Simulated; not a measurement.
**BAs (F-43m):Li_B (−2), local modes and isotope shifts**

Aim: the vibrational modes that Li_B brings to BAs (F-43m) at charge −2. Model: a cell of 64 host atoms with 1 B taken out and 1 Li put in, relaxed beforehand.

Program: an electronic-structure code. Level of theory: plane-wave PAW DFT, PBE; finite-displacement force constants among the atoms nearest to a defect, the others at rest; PAW set soft_1. Results are calculated unless marked as measured.

## Step 1: Starting point

The cell holds 64 atoms: 31 B, 32 As and 1 Li. Its edges and angles: a = 9.619 Å, b = 9.619 Å, c = 9.619 Å, α = 90.0°, β = 90.0°, γ = 90.0°. It derives from BAs (space group F-43m). Nearest the centre at fractional (0.500, 0.500, 0.500): Li57 at 0.00 Å, As8 at 2.21 Å, As46 at 2.21 Å, As31 at 2.21 Å, As53 at 2.21 Å, B12 at 3.43 Å, B34 at 3.43 Å, B42 at 3.43 Å. The cell carries charge −2.

The cell's shortest repeat is 9.6 Å.

## Step 2: Vibrational modes, charge −2

Displacing only the atoms next to the defect is far cheaper than the whole cell and serves for modes that stay there; each atom costs up to six self-consistent solves.

The 5 atoms nearest to the defect's light atom are displaced in turn, the others stay at rest.

phon.qm2/input.yaml

```yaml
crystal:
  lattice:
    - [9.61861113, 0.0, 0.0]
    - [0.0, 0.0, -9.61861113]
    - [0.0, 9.61861113, 0.0]
  atoms:
    - { symbol: B, position: [0.00010388479, 0.00031543066, 2.079839e-05] }
    - { symbol: B, position: [-7.601007e-05, 0.25064801773, 0.25034702049] }
    - { symbol: B, position: [0.25043058627, 0.00014322619, 0.25035281146] }
    - { symbol: B, position: [0.25044059032, 0.25063746033, -0.0001567775] }
    - { symbol: As, position: [0.12356808372, 0.12379122463, 0.37611269279] }
    - { symbol: As, position: [0.12358559227, 0.37639926746, 0.12349626673] }
    - { symbol: As, position: [0.37620239044, 0.12377393873, 0.12348370449] }
    - { symbol: As, position: [0.36746494569, 0.367651197, 0.36736739464] }
    - { symbol: B, position: [0.00011148269, 0.0003009454, 0.500017931] }
    - { symbol: B, position: [0.00029220629, 0.25063830215, 0.74968823289] }
    - { symbol: B, position: [0.25043842388, 0.00050155531, 0.74970378827] }
    - { symbol: B, position: [0.24768218219, 0.24788480628, 0.49694832824] }
    - { symbol: As, position: [0.12546998436, 0.12568017732, 0.87465987185] }
    - { symbol: As, position: [0.12611203513, 0.37582354213, 0.62452850115] }
    - { symbol: As, position: [0.37560964369, 0.12630896852, 0.62452830818] }
    - { symbol: As, position: [0.37560841208, 0.37582099736, 0.87403018053] }
    - { symbol: B, position: [0.00012344183, 0.5003066703, 1.403901e-05] }
    - { symbol: B, position: [0.0002949809, 0.74998039248, 0.25034225166] }
    - { symbol: B, position: [0.24768693989, 0.49723791908, 0.24759573217] }
    - { symbol: B, position: [0.25043099184, 0.74999575751, 0.00020608389] }
    - { symbol: As, position: [0.12611287323, 0.62481899133, 0.37552771991] }
    - { symbol: As, position: [0.12547228264, 0.87495635537, 0.12538791301] }
    - { symbol: As, position: [0.37560769518, 0.62481924121, 0.12601448261] }
    - { symbol: As, position: [0.37560459111, 0.87432772732, 0.3755259081] }
    - { symbol: B, position: [0.00011513876, 0.50031915428, 0.50002414727] }
    - { symbol: B, position: [-7.43183e-05, 0.7499975801, 0.74969163674] }
    - { symbol: B, position: [0.24768330418, 0.50341342785, 0.7524579464] }
    - { symbol: B, position: [0.2476827415, 0.75275142058, 0.50311371235] }
    - { symbol: As, position: [0.12357440149, 0.62423944197, 0.87655444266] }
    - { symbol: As, position: [0.12358251708, 0.87685430752, 0.62393963205] }
    - { symbol: As, position: [0.36747894121, 0.63295920224, 0.63266419587] }
    - { symbol: As, position: [0.37620069397, 0.87684854993, 0.87656093226] }
    - { symbol: B, position: [0.50012349116, 0.00029618616, 3.165777e-05] }
    - { symbol: B, position: [0.49703161072, 0.24788033452, 0.24758340857] }
    - { symbol: B, position: [0.7497888209, 0.00049390248, 0.25035590853] }
    - { symbol: B, position: [0.74978265393, 0.25064748856, 0.00020762017] }
    - { symbol: As, position: [0.62461316838, 0.12631283168, 0.37552644926] }
    - { symbol: As, position: [0.62461155215, 0.37582463481, 0.12602159213] }
    - { symbol: As, position: [0.87474513952, 0.12567921317, 0.12538703466] }
    - { symbol: As, position: [0.87411500405, 0.37582331786, 0.37552484265] }
    - { symbol: B, position: [0.50011199111, 0.00031657125, 0.50002486626] }
    - { symbol: B, position: [0.50319388678, 0.24788503514, 0.75246072251] }
    - { symbol: B, position: [0.74978126047, 0.00013853857, 0.74970064269] }
    - { symbol: B, position: [0.75255324721, 0.24788282869, 0.50310611005] }
    - { symbol: As, position: [0.62402260872, 0.12378159234, 0.87656210681] }
    - { symbol: As, position: [0.63278590403, 0.36764884741, 0.63269549123] }
    - { symbol: As, position: [0.87664395396, 0.12377193418, 0.62393411383] }
    - { symbol: As, position: [0.87664705557, 0.37639666508, 0.87655197987] }
    - { symbol: B, position: [0.5001113272, 0.50032000101, 2.271001e-05] }
    - { symbol: B, position: [0.50318326802, 0.75274938736, 0.24759390471] }
    - { symbol: B, position: [0.7525389451, 0.50340706106, 0.24759716027] }
    - { symbol: B, position: [0.7497920774, 0.74997883096, -0.00015395484] }
    - { symbol: As, position: [0.63274598357, 0.63296759301, 0.36738277559] }
    - { symbol: As, position: [0.62403728019, 0.87683511744, 0.12350182593] }
    - { symbol: As, position: [0.87665286404, 0.62421430555, 0.12348119746] }
    - { symbol: As, position: [0.87664412115, 0.87683688259, 0.37610791129] }
    - { symbol: Li, position: [0.50012854208, 0.50027642742, 0.50003393197] }
    - { symbol: B, position: [0.4970312532, 0.75275476278, 0.7524578165] }
    - { symbol: B, position: [0.75255171127, 0.49723975415, 0.75245600388] }
    - { symbol: B, position: [0.75253838272, 0.75274592751, 0.49694219239] }
    - { symbol: As, position: [0.62461380633, 0.62481642725, 0.87402622182] }
    - { symbol: As, position: [0.62461177581, 0.87432376998, 0.62452603562] }
    - { symbol: As, position: [0.87411836263, 0.62481767088, 0.6245177195] }
    - { symbol: As, position: [0.87474360828, 0.87495070798, 0.87465874703] }
  host:
    repeats: [2, 2, 2]
    atoms:
      - { symbol: B, position: [0.0, 0.0, 0.0] }
      - { symbol: B, position: [0.0, 0.5, 0.5] }
      # ... 6 more atoms of the perfect host
total_charge: -2
basis:
  ecutwfc: 420
  xc_grid: 2
hamiltonian:
  xc: pbe
  pseudopotentials: { kind: paw, paw: { folder: soft_1 } }
kpoints:
  mp_grid: { grid: [1, 1, 1] }
scf:
  occupations: { method: fermi_dirac, width: 0.01 }
  max_iter: 80
output: {}
checkpoint:
  read: "../qm2.relax_smeared.run"
  write: "../phon.qm2.run"
  compress: false
  write_wavefunctions: false
  write_every: 100000
phonons:
  supercell: [1, 1, 1]
  displaced_sites: [7, 30, 45, 52, 56]
```

The run is started by

```bash
dft run input.yaml --threads 4 --pin off --max-ram 7536MiB --backend cpu --events-out ev --progress --plain --runs-dir out
```

Numbers of over 12 decimals in the logs are rounded to 6 here.

The log of the run:

```text
[... repeated set-up lines and file paths are left out, and long positions are rounded to six places ...]
Warning: at least one further symmetry operation maps every atom of the structure, as the run holds it, onto an atom to within 3.01e-5 (fractional), and is not used: no operation is sought that the atoms, as the run holds them, miss by more than 2.00e-5, [...]
Engine: dft, aarch64-unknown-linux-gnu
Pseudopotentials: kind: paw
Pseudopotential: B, paw, valence charge 3, recommended cutoff 420 eV (normal), soft_1/B.paw
Pseudopotential: As, paw, valence charge 15, recommended cutoff 420 eV (normal), soft_1/As.paw
Pseudopotential: Li, paw, valence charge 3, recommended cutoff 420 eV (normal), soft_1/Li.paw
Functional definition: PBE
  parameter kappa = 0.804
  parameter beta = 0.066725
  exchange = pbe_x(kappa = kappa, mu = beta*pi^2/3)
  correlation = pbe_c(beta = beta)
Crystal: 64 atoms, lattice volume = 889.892 Å³
Basis set: ecut = 420 eV, 17365 PW (Γ), exchange–correlation on 144×144×144 points (8 copies of the dense FFT grid, shifted against one another)
Bands: 353, of which v1, the nominal top of the filled ones, is band 289 counted from 1 (288 counted from 0)
Symmetry: 1 space group operations
k-points: 1
Non-local potential: B, projectors of the file, l = 0: 2, l = 1: 2, l = 2: 1
Non-local potential: As, projectors of the file, l = 0: 2, l = 1: 2, l = 2: 3, l = 3: 1
Non-local potential: Li, projectors of the file, l = 0: 3, l = 1: 2, l = 2: 1
PAW form: soft (Blöchl's): semilocal exchange-correlation on the pseudo side does not see the compensation charge
PAW one-centre angular grid: B, 110 points (default); XC on 64 Gauss nodes
PAW one-centre angular grid: As, 590 points (default); XC on 64 Gauss nodes
PAW one-centre angular grid: Li, 110 points (default); XC on 96 Gauss nodes
Initial density: read from a saved state, or passed on in memory by an earlier SCF of this step, an earlier step, the calling program or the single point that the run made first
Initial wavefunctions: those read from a saved state, or passed on in memory by an earlier step or the calling program
Functional: x = pbe(κ = 0.804, μ = 0.219515), c = pbe(β = 0.066725)
iter 1 solved again at ethr=1.64e-12 eV; its pass at ethr=3.10e-3 eV (dr2=9.48e-9 eV) is discarded
SCF iter   1: F=—  HF=-160406.956429 eV  |F-HF|=—  |Δ(HF+E_count)|=         —  Δρ=8.96e-7  dr2=9.48e-9  ethr=1.64e-12  ⟨swp⟩=2.0  Hψ=987  notcnv=0
preconditioner: auto → Resta (q_TF=auto, 2.539 Å⁻¹)  ε∞=4.7  [insulator: Δε(μ)=1.030 eV  Ē_g=10.380 eV  σ=0.010 eV  W_gap=1.00  n_scr=250 (ndim 8)  ℏωp=19.9 eV  f_vac=0.002  D(μ)=0.00/eV (n_scr^D=0)  ε∞_Penn≈4.7]
SCF iter   2: F=—  HF=-160406.956429 eV  |F-HF|=—  |Δ(HF+E_count)|=   3.32e-9  Δρ=6.21e-7  dr2=4.66e-9  ethr=1.64e-12  ⟨swp⟩=1.0  Hψ=353  notcnv=0
SCF iter   3: F=—  HF=-160406.956429 eV  |F-HF|=—  |Δ(HF+E_count)|=   3.26e-9  Δρ=1.26e-7  dr2=7.85e-11  ethr=1.00e-12  ⟨swp⟩=2.0  Hψ=481  notcnv=0
SCF iter   4: F=-160406.956429 eV  HF=-160406.956429 eV  |F-HF|=8.73e-11  |Δ(HF+E_count)|=  2.91e-11  Δρ=4.94e-8  dr2=1.31e-11  ethr=1.00e-12  ⟨swp⟩=5.0  Hψ=1224  notcnv=0
SCF 1 converged in 4 iterations: F = -160406.956429 eV  dr2 = 1.31e-11
[...]
SCF 2 converged in 8 iterations: F = -160406.956377 eV  dr2 = 1.82e-12
[...]
SCF 3 converged in 5 iterations: F = -160406.956380 eV  dr2 = 3.51e-12
[...]
SCF 4 converged in 8 iterations: F = -160406.956379 eV  dr2 = 1.80e-12
[...]
SCF 5 converged in 5 iterations: F = -160406.956378 eV  dr2 = 3.54e-12
[...]
SCF 6 converged in 8 iterations: F = -160406.956377 eV  dr2 = 1.75e-12
[...]
SCF 7 converged in 5 iterations: F = -160406.956380 eV  dr2 = 3.43e-12
[...]
SCF 8 converged in 8 iterations: F = -160406.956377 eV  dr2 = 1.78e-12
[...]
SCF 9 converged in 5 iterations: F = -160406.956379 eV  dr2 = 3.62e-12
[...]
SCF 10 converged in 8 iterations: F = -160406.956379 eV  dr2 = 1.80e-12
[...]
SCF 11 converged in 5 iterations: F = -160406.956377 eV  dr2 = 3.51e-12
[...]
SCF 12 converged in 8 iterations: F = -160406.956377 eV  dr2 = 1.82e-12
[...]
SCF 13 converged in 5 iterations: F = -160406.956380 eV  dr2 = 3.60e-12
[...]
SCF 14 converged in 8 iterations: F = -160406.956398 eV  dr2 = 1.72e-12
[...]
SCF 27 converged in 5 iterations: F = -160406.956380 eV  dr2 = 3.25e-12
[...]
SCF 28 converged in 8 iterations: F = -160406.956377 eV  dr2 = 1.78e-12
[...]
SCF 29 converged in 5 iterations: F = -160406.956380 eV  dr2 = 3.26e-12
[...]
SCF 30 converged in 8 iterations: F = -160406.956378 eV  dr2 = 1.76e-12
[...]
SCF 31 converged in 5 iterations: F = -160406.956379 eV  dr2 = 3.23e-12
SCF converged after 4 iterations
Free energy (F): -160406.956429 eV
Harris-Foulkes:  -160406.956429 eV  (|F-HF|=8.73e-11)
Internal energy: -160406.956429 eV  (E = F + TS)
E sigma→0 (E₀):  -160406.956429 eV
Fermi energy:    11.220302 eV
--- Per-component energies (eV) ---
  E_band       = -7157.178191
  E_kinetic    = 4715.030018
  E_local      = -63324.331151  (includes V_loc(G=0)·N_el)
  E_nonlocal   = -12328.625431
  E_hartree    = 35557.878183
  E_xc         = -3303.252297
  E_vxc        = -3602.906915  (∫ρ·V_xc dr)
  E_paw        = -66903.067476  (= ΣΔE_a)
  E_vpaw       = -3732.102037  (= ΣTr[D̂ρ^β])
  E_aug_tail   = 0.000107  (compensation charges beyond the density's cutoff)
  E_ewald      = -54820.588383
  E_smearing   = -0.000000  (= −TS)
  E_closure    = 0.000000  (closes the sum)
  E_deformation_potential = -33.287420  (in the stress; not in F)
  Σ components = -160406.956429   (vs F -160406.956429, Δ=0.00e0)
--- Forces (eV/Å), atoms counted from 1 ---
  atom   1  B      0.00053691     0.00022377     0.00002032
  atom   2  B      0.00002380     0.00039287     0.00014519
  [... 5 atoms left out ...]
  atom   8  As    -0.00051744     0.00009594    -0.00069431
  [... 3 atoms left out ...]
  atom  12  B     -0.00055130    -0.00090608     0.00002716
  [... 6 atoms left out ...]
  atom  19  B     -0.00009734     0.00018744     0.00102205
  [... 11 atoms left out ...]
  atom  31  As    -0.00047113     0.00037090    -0.00059374
  [... 2 atoms left out ...]
  atom  34  B     -0.00023584     0.00025188     0.00022673
  [... 7 atoms left out ...]
  atom  42  B     -0.00000016     0.00015423     0.00032461
  [... 1 atom left out ...]
  atom  44  B     -0.00047208     0.00040864     0.00024507
  [... 1 atom left out ...]
  atom  46  As    -0.00056168    -0.00070196    -0.00022406
  [... 6 atoms left out ...]
  atom  53  As     0.00056944    -0.00055264     0.00046607
  [... 3 atoms left out ...]
  atom  57  Li    -0.00027327    -0.00020081    -0.00048779
  [... 7 atoms left out ...]
  max |Σ_I F_I| component: 2.54e-7 eV/Å
--- Band table (eV) ---
  k-point 0: bands = ["-33.4565", "-25.6228", "-25.6187", "-25.6187", [... 345 left out ...] "16.3652", "16.3653", "16.4136", "16.4137"]
--- Phonons: 30 displaced members + reference (amplitude 0.0025 Å, Σ member SCF iterations 195) ---
  symmetry images taken by strict's conditions (phonons.symmetry_images: auto; settled by no image being taken that strict refuses)
  force constants formed among 5 of 64 sites (As 7, As 30, As 45, As 52, Li 56); the other 59 at rest. The modes move the named sites alone.
  the frequencies, the zero-point energy and the sums are of the block with the acoustic sum rule laid on its rows. Row sums over every site: 1.1e-4 eV/Å² at the most
  transpose residual: 3.4e-5 eV/Å²
  largest component of a force at the reference: 7.0e-4 eV/Å on a named site, 1.1e-3 eV/Å on a site at rest
  frequencies among the named sites at Γ of the cell (cm⁻¹): 150.44 150.48 150.51 221.36 248.57 248.59 248.59 252.93 252.94 255.42 255.44 255.44 630.12 630.24 630.36
  unstable modes among the named sites: 0
  frequencies as built, with no sum rule (cm⁻¹): 150.44 150.48 150.51 221.36 248.57 248.59 248.59 252.93 252.94 255.42 255.44 255.44 630.13 630.24 630.36
  zero-point energy: 0.284013 eV/cell   skipped modes (ω ≤ 0): 0
  not written: the harmonic force-constant file, the file of eigenvectors (these modes' are written with the force constants), the density of states and the dispersion, which are of every site
```

Wall time 3.3 min (4 threads of Arm Neoverse V2, shared host); peak memory 1.3 GiB.

Frequencies (cm⁻¹): 150, 150, 151, 221, 249, 249, 249, 253, 253, 255, 255, 255, 630, 630, 630.

The highest modes, neighbours within 0.3 cm⁻¹ together, with the atoms that hold the largest share of the mass-weighted motion:

```
mode (cm⁻¹)  modes   mostly on  share
        630      3        Li57   0.93
        255      3  4 As atoms   1.00
        253      2  4 As atoms   1.00
        249      3  4 As atoms   1.00
        221      1  4 As atoms   1.00
```

Displacements in the mode at 630 cm⁻¹ (one member of the set), the longest set to 1:

```
atom      x      y      z
Li57  -0.60  -0.68  -0.42
As46   0.04   0.04   0.04
 As8   0.02   0.02  -0.02
As53  -0.01   0.01   0.01
```

The same force constants with one atom's mass changed (harmonic; one of equivalent atoms and modes; a selection: the three modes with most weight on each atom were tried, and rows pass where the shift fits the atom's share).

```
atom  mass (u)  new mass (u)  mode (cm⁻¹)  with the new mass (cm⁻¹)  old over new
Li57     6.940         6.015          630                       674         0.935
```

## Step 3: What came out

| Property | Result |
| --- | --- |
| atoms displaced | 5 |
| highest modes | 630 (3 modes), 255 (3 modes), 253 (2 modes), 249 (3 modes) cm⁻¹ |
| highest mode lies on | Li57, share 0.93 |

In words: The highest mode among the displaced atoms lies at 630 cm⁻¹, with a share of 0.93 on Li57. No mode lies more than 3 % above the host's highest zone-centre mode (680 cm⁻¹, from a linear-response run of the host's unit cell, which may be at another functional or a lower cutoff, so it is good to some per cent); those near or below it would mix with host modes that the held atoms shut out, so they aren't local modes for certain. In the relaxed cell the nearest neighbours of Li57 are As46 at 2.21 Å, As8 at 2.21 Å and As53 at 2.21 Å. Limits: harmonic modes at zero temperature, the far atoms held, one cell of 64 atoms sampled at the zone centre, and PBE's own bond lengths, which move frequencies by a few per cent.

[Logs are printed without paths, hosts, clocks, repeated set-up lines and the standing remarks that a program may print on its own settings, such as how far it seeks lower states.]

[Hosts, paths, dates, database ids (printed as entryN), source tags and the programs' standing remarks are cut or masked in the printed files.]

[For some hosts the program warned that the k-mesh of the response run may be too coarse for force constants and the static dielectric constant; such warnings are not shown here.]
